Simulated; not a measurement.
Computed results, one entry a study.

**1T-SnS2 bilayer (AB) in a perpendicular field**

The cell holds 6 atoms: 4 S and 2 Sn. Cell: a = 3.666 Å, b = 3.666 Å, c = 26.904 Å, α = 90.0°, β = 90.0°, γ = 120.0°. Regions: layer 1: 1T-SnS2, 3 atoms (2 S and 1 Sn); layer 2: 1T-SnS2, 3 atoms (2 S and 1 Sn). Vacuum lies along c.

```yaml
method: plane-wave DFT, PBE-D3(BJ), built-in PAW (and 3 further levels or steps)
program: unnamed code
settings_of_one_run: cutoff 420 eV, 18×18×1 k-mesh, smearing width 0.05 eV, 2 layers, stack 1T-SnS2 bilayer (AB)
cost: 12 runs, 7.4 min in all on 4 threads of Arm Neoverse V1, shared host (the runs of this entry)
notes: The program’s warnings: xc potential rough in thin density. Semilocal functionals give gaps that are too small, and excitons are not included. The field series itself is without spin-orbit coupling.
gap_without_field: 1.34 eV
ionisation_energy_upper_face: 6.74 eV
electron_affinity_upper_face: 5.40 eV
equivalent_conductor_thickness_atoms_held: 9.62 Å
equivalent_conductor_thickness_atoms_relaxed: 9.80 Å
```

The induced dipole equals that of a perfect conductor 9.62 Å thick, while the outer atoms lie 8.90 Å apart; an out-of-plane ε follows only once a thickness t is chosen, by 1 − 1/ε = 9.62 Å / t. The gap goes from 1.34 eV to 1.16 eV at 0.3 V/Å.

[Logs are printed without paths, hosts, clocks, repeated set-up lines and the standing remarks that a program may print on its own settings, such as how far it seeks lower states.]

[Hosts, paths, dates, database ids (printed as entryN), source tags and the programs' standing remarks are cut or masked in the printed files.]

[Maps of the electrostatic potential energy from the program leave out the sawtooth potential of an applied field or a dipole correction, so their vacuum need not be flat; planar profiles and work functions include it.]
